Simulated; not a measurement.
Entries from a set of simulations; values are calculated unless marked as measured.

## Simulated STM of V monolayer on Ta(100), started antiferromagnetic

The cell holds 12 atoms: 10 Ta and 2 V. Its edges and angles: a = 4.681 Å, b = 4.681 Å, c = 25.176 Å, α = 90.0°, β = 90.0°, γ = 90.0°. Vacuum lies along c.

```xyz
12
Lattice="4.6810 0.0000 0.0000 0.0000 4.6810 0.0000 0.0000 0.0000 25.1757" Properties=species:S:1:pos:R:3
Ta    0.0000    2.3405    8.5000
Ta    2.3405    0.0000    8.5000
Ta    0.0000    0.0000   10.1550
Ta    2.3405    2.3405   10.1550
Ta    0.0000    2.3405   11.7747
Ta    2.3405    0.0000   11.7747
Ta    0.0000    0.0000   13.4820
Ta    2.3405    2.3405   13.4820
Ta    0.0000    2.3405   15.1555
Ta    2.3405    0.0000   15.1555
V     0.0000    0.0000   16.4740
V     2.3405    2.3405   16.4740
```

```yaml
method: plane-wave DFT, PBE, built-in PAW; Tersoff-Hamann images (and 1 further level or step)
program: unnamed code
settings_of_one_run: cutoff 420 eV, 14×14×1 k-mesh, Fermi-Dirac occupations, smearing width 0.05 eV, collinear spin, surface V monolayer on Ta(100), started antiferromagnetic, biases (-0.3, -1, -2, 0.3, 1, 2) V, heights (2.5, 4) Å, PAW set soft 2, starting moments 0 0 0 0 0 0 0 0 0 0 3 -3 μB
cost: 4 runs, 5.3 min in all on 4 threads of Intel Xeon Platinum 8488C (Sapphire Rapids), shared host (the runs of this entry)
notes: The run is spin-polarised, with a total moment of 0.00 μB a cell (absolute 3.57). The program’s warnings: xc potential rough in thin density. The in-plane cell was held at the value typed in, not relaxed. Spin-orbit coupling is left out, which matters for the bands of elements this heavy.
work_function: 3.56 eV
filled_states_sample_bias_minus_0p3_v_setpoint_the_mean_density_at_2p5_a: corrugation 0.0094 Å, too flat to name a site
filled_states_sample_bias_minus_0p3_v_setpoint_the_mean_density_at_4_a: corrugation 0.023 Å, highest over Ta
filled_states_sample_bias_minus_1_v_setpoint_the_mean_density_at_2p5_a: corrugation 0.020 Å, highest over V
filled_states_sample_bias_minus_1_v_setpoint_the_mean_density_at_4_a: corrugation 0.037 Å, highest over Ta
filled_states_sample_bias_minus_2_v_setpoint_the_mean_density_at_2p5_a: corrugation 0.053 Å, highest over Ta
filled_states_sample_bias_minus_2_v_setpoint_the_mean_density_at_4_a: corrugation 0.055 Å, highest over Ta
empty_states_sample_bias_plus_0p3_v_setpoint_the_mean_density_at_2p5_a: corrugation 0.057 Å, highest 1.0 Å off the nearest upper atom (V)
empty_states_sample_bias_plus_0p3_v_setpoint_the_mean_density_at_4_a: corrugation 0.023 Å, highest over Ta
empty_states_sample_bias_plus_1_v_setpoint_the_mean_density_at_2p5_a: corrugation 0.29 Å, highest over V
empty_states_sample_bias_plus_1_v_setpoint_the_mean_density_at_4_a: corrugation 0.053 Å, highest over V
empty_states_sample_bias_plus_2_v_setpoint_the_mean_density_at_2p5_a: corrugation 0.59 Å, highest over V
empty_states_sample_bias_plus_2_v_setpoint_the_mean_density_at_4_a: corrugation 0.16 Å, highest over V
```

The bright spots lie over Ta or, by bias and height, over V in the filled states and over a point to the side of V or, by bias and height, over Ta or, by bias and height, over V in the empty states, with corrugations from 0.0094 to 0.59 Å. Between 3 and 5 Å the density falls as exp(−2κz) with κ from 0.85 to 1.03 Å⁻¹, so the current drops by a factor of 5.5 to 7.9 per ångström.

[Logs are printed without paths, hosts, clocks, repeated set-up lines and the standing remarks that a program may print on its own settings, such as how far it seeks lower states.]

[Hosts, paths, dates, database ids (printed as entryN), source tags and the programs' standing remarks are cut or masked in the printed files.]
